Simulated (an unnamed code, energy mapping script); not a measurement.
# Spin model of CrSe2 in the CdI2 structure from collinear orders, part 2 of 2

How strongly do the moments of CrSe2 in the CdI2 structure couple under HSE06? The plan is to run several orders and fit a Heisenberg model.

HSE06; plane waves, collinear spin, no spin–orbit coupling.

So far. Step 2 (Order 1: parallel, cell A of 6 atoms): The run ends ferromagnetic. Step 3 (Order 2: compensated +−, cell A of 6 atoms): The run ends antiferromagnetic, 92.82 meV a magnetic atom above the parallel order of its cell (energies taken at zero occupation width, not the printed F).

### 4. Run 3 (parallel; cell B, 6 atoms)

The parallel order again, as the reference for this cell.

This run holds the same structure in another cell (b 5.444 → 3.549 Å, c 6.147 → 10.887 Å, γ 90.0 → 120.0°).

Contents of input.yaml:

```yaml
crystal:
  lattice:
    - [3.549048734, 0.0, 0.0]
    - [-1.774524367, 3.073566363, 0.0]
    - [0.0, 0.0, 10.887409826]
  atoms:
    - { symbol: Cr, position: [0.0, 0.0, 0.0], spin: 3.0 }
    - { symbol: Cr, position: [0.0, 0.0, 0.5], spin: 3.0 }
    - { symbol: Se, position: [0.333333333, 0.666666667, 0.132276328] }
    - { symbol: Se, position: [0.333333333, 0.666666667, 0.632276328] }
    - { symbol: Se, position: [0.666666667, 0.333333333, 0.367723672] }
    - { symbol: Se, position: [0.666666667, 0.333333333, 0.867723672] }
magnetization:
  spin_polarized: true
kpoints:
  mp_grid: { grid: [7, 7, 2] }
hamiltonian:
  xc: hse06
scf:
  occupations: { method: fermi_dirac, width: 0.05 }
output:
  eigenvalues: true
```

On the command line:

```console
$ dft run input.yaml --threads 4 --pin off --max-ram 8192MiB --backend cpu --events-out ev --progress --plain --runs-dir out
```

Numbers of over 12 decimals in the logs are rounded to 6 here.

The log of the run:

```text
[...]
Crystal: 6 atoms, lattice volume = 118.762 Å³
Basis set: ecut = 420 eV, 2287 PW (Γ)
Bands: 59, of which v1, the nominal top of the filled ones, is band 46 counted from 1 (45 counted from 0)
Symmetry: 24 space group operations
[...]
k-points: 16 of 98
[...]
Starting moments: Σ|m| = 6 μB on 2 of 6 sites
[...]
--- Band table (eV; the first three rows and the last of 32) ---
  k-point 0 ↑: bands = [... 42 lower, 7.8433, 7.9381, 9.4113, 10.6689, 10.6689, 11.1610, 11.1610, 11.9105, ... 9 higher]
  k-point 1 ↑: bands = [... 42 lower, 7.8848, 7.8848, 10.6446, 10.6446, 10.8917, 10.8917, 10.8917, 10.8917, ... 9 higher]
  k-point 2 ↑: bands = [... 42 lower, 7.8482, 8.2531, 8.8539, 9.7622, 10.6039, 10.6698, 10.7978, 11.0983, ... 9 higher]
  k-point 15 ↓: bands = [... 42 lower, 8.3704, 8.3704, 13.8851, 13.8851, 14.0427, 14.0427, 14.5735, 14.5735, ... 9 higher]
[key lines of the parts left out:]
Magnetization: 5.0615 μB (48.5308 up, 43.4692 down)
Free energy (F): -28638.642587 eV
Fermi energy:    9.785852 eV
```

Wall time 83 s (4 threads of Arm Neoverse V1, shared host); peak memory 2.9 GiB; 5.1 min of CPU time.

The run ends ferromagnetic. For each magnetic atom its energy differs from the parallel run of the first cell by -3.69 meV, an error that one common reference would have brought in.

### 5. Order 4: compensated +−, cell B of 6 atoms

This order reverses 0 of the 6 neighbours at 3.55 Å and 2 of the 2 neighbours at 5.44 Å, counted for an average magnetic atom.

input.yaml: that of step 4 with these lines changed.

```diff
@@ -7,3 +7,3 @@
     - { symbol: Cr, position: [0.0, 0.0, 0.0], spin: 3.0 }
-    - { symbol: Cr, position: [0.0, 0.0, 0.5], spin: 3.0 }
+    - { symbol: Cr, position: [0.0, 0.0, 0.5], spin: -3.0 }
     - { symbol: Se, position: [0.333333333, 0.666666667, 0.132276328] }
```

The log of the run:

```text
[...]
Crystal: 6 atoms, lattice volume = 118.762 Å³
Basis set: ecut = 420 eV, 2287 PW (Γ)
Bands: 59, of which v1, the nominal top of the filled ones, is band 46 counted from 1 (45 counted from 0)
Symmetry: 12 space group operations
[...]
k-points: 16 of 98
[...]
Starting moments: Σ|m| = 6 μB on 2 of 6 sites
[...]
--- Band table (eV; the first three rows and the last of 32) ---
  k-point 0 ↑: bands = [... 42 lower, 10.1136, 10.1136, 11.0662, 11.0662, 11.6883, 13.3465, 13.3465, 13.6479, ... 9 higher]
  k-point 1 ↑: bands = [... 42 lower, 10.1721, 10.2229, 10.3141, 10.9846, 10.9846, 13.4035, 13.4035, 13.6658, ... 9 higher]
  k-point 2 ↑: bands = [... 42 lower, 8.9586, 9.6407, 10.3222, 10.7517, 11.0154, 12.9754, 13.3404, 13.4917, ... 9 higher]
  k-point 15 ↓: bands = [... 42 lower, 7.8023, 7.8715, 8.0829, 8.6811, 9.3516, 12.5192, 12.8598, 14.0419, ... 9 higher]
[key lines of the parts left out:]
Magnetization: -0.0002 μB (45.9999 up, 46.0001 down)
Free energy (F): -28638.610991 eV
Fermi energy:    9.895543 eV
```

Run time: 99 s. Hardware: 4 threads; peak memory 2.9 GiB; 6.3 min of CPU time.

The run ends antiferromagnetic, 19.32 meV a magnetic atom above the parallel order of its cell (energies taken at zero occupation width, not the printed F).

### 6. The fit

Each energy difference is a sum of couplings weighted by the pairs that the order reverses. A few near shells are fitted to the differences by least squares. Energies are those extrapolated to zero occupation width, not the free energies F.

Energies from the parallel order of the same cell:

| order | atoms | energy (meV a magnetic atom) | moments (μB) | moments kept as typed | opposed neighbours at 3.55, 5.44 Å |
| --- | --- | --- | --- | --- | --- |
| parallel in cell A | 6 | 0.00 | 2.90 | yes | 0, 0 |
| compensated +− in cell A | 6 | 92.82 | 2.84 | yes | 4, 0 |
| parallel in cell B | 6 | 0.00 | 2.91 | yes | 0, 0 |
| compensated +− in cell B | 6 | 19.32 | 2.96 | yes | 0, 2 |

The Heisenberg fit (each pair counts twice, positive J is ferromagnetic):

| pair | distance (Å) | neighbours | J (meV) |
| --- | --- | --- | --- |
| Cr–Cr | 3.55 | 6 | 11.6 |
| Cr–Cr | 5.44 | 2 | 4.83 |

These orders cannot tell some unfitted shells from fitted ones: the value at 3.55 Å holds J(3.55) + J(6.15) + 2 J(6.50) + 2 J(8.21) and the value at 5.44 Å holds J(5.44) + 6 J(6.50) + 6 J(8.21); other unfitted shells add to the values wholly or in part. No temperature is drawn.

### 7. Beside the first set of runs

The first set of orders, under PBE+U (3.5 eV), took 4.6 min of CPU time summed over its finished orders (seed run apart), these 36 min.

| quantity | this set | first set |
| --- | --- | --- |
| J at 3.55 Å, meV | 11.6 | 8.63 |
| J at 5.44 Å, meV | 4.83 | -3.18 |

The coupling that led in the first set goes from 8.63 to 11.6 meV.

### 8. What came out

```json
{
  "lowest order tried": "parallel",
  "largest fitted value (a combination of shells), Cr–Cr at 3.55 Å": "11.6 meV"
}
```

In words: Of the orders tried, CrSe2 in the CdI2 structure prefers parallel moments under HSE06. Orders that were not tried, spirals among them, may lie lower. The coupling at 3.55 Å is 1.3 times that of the first set, at 7.9 times the CPU time. The largest fitted value is 12 meV, at 3.55 Å. It is a combination of shells that these orders cannot split, so neither its size nor its sign can be laid on that pair alone. The orders also reverse pairs at 6.15 and 6.50 Å, which are not fitted, so the fitted values hold their part too. No fitted order reverses the pairs at 7.10 Å, so their coupling is unknown and is set to zero in the model. 2 energy differences fix 2 couplings with none to spare, so the fit tests nothing. In the fitted orders moments change by up to 2.2 % against the parallel run of the same cell, so their size stays put. Every order is gapless on its mesh at this level. In a metal exchange reaches farther, and a short model of fixed moments is less apt; where the compound is in fact an insulator, these couplings come from a wrongly metallic state. With a near shell that the orders cannot separate, no temperature is given. The cell was built from a prototype and relaxed; a distortion that needs a larger cell, or another structure that the compound may prefer, is not captured.

[Logs and program files are shortened in this print: banners, set-up blocks, solver, clock and traceback lines can be left out without a mark of their own.]

[Logs are printed without paths, hosts, clocks, repeated set-up lines and the standing remarks that a program may print on its own settings, such as how far it seeks lower states.]

[Hosts, paths, dates, database ids (printed as entryN), source tags and the programs' standing remarks are cut or masked in the printed files.]

[Where a cell is said to come from a database of computed structures, the database is the Materials Project.]
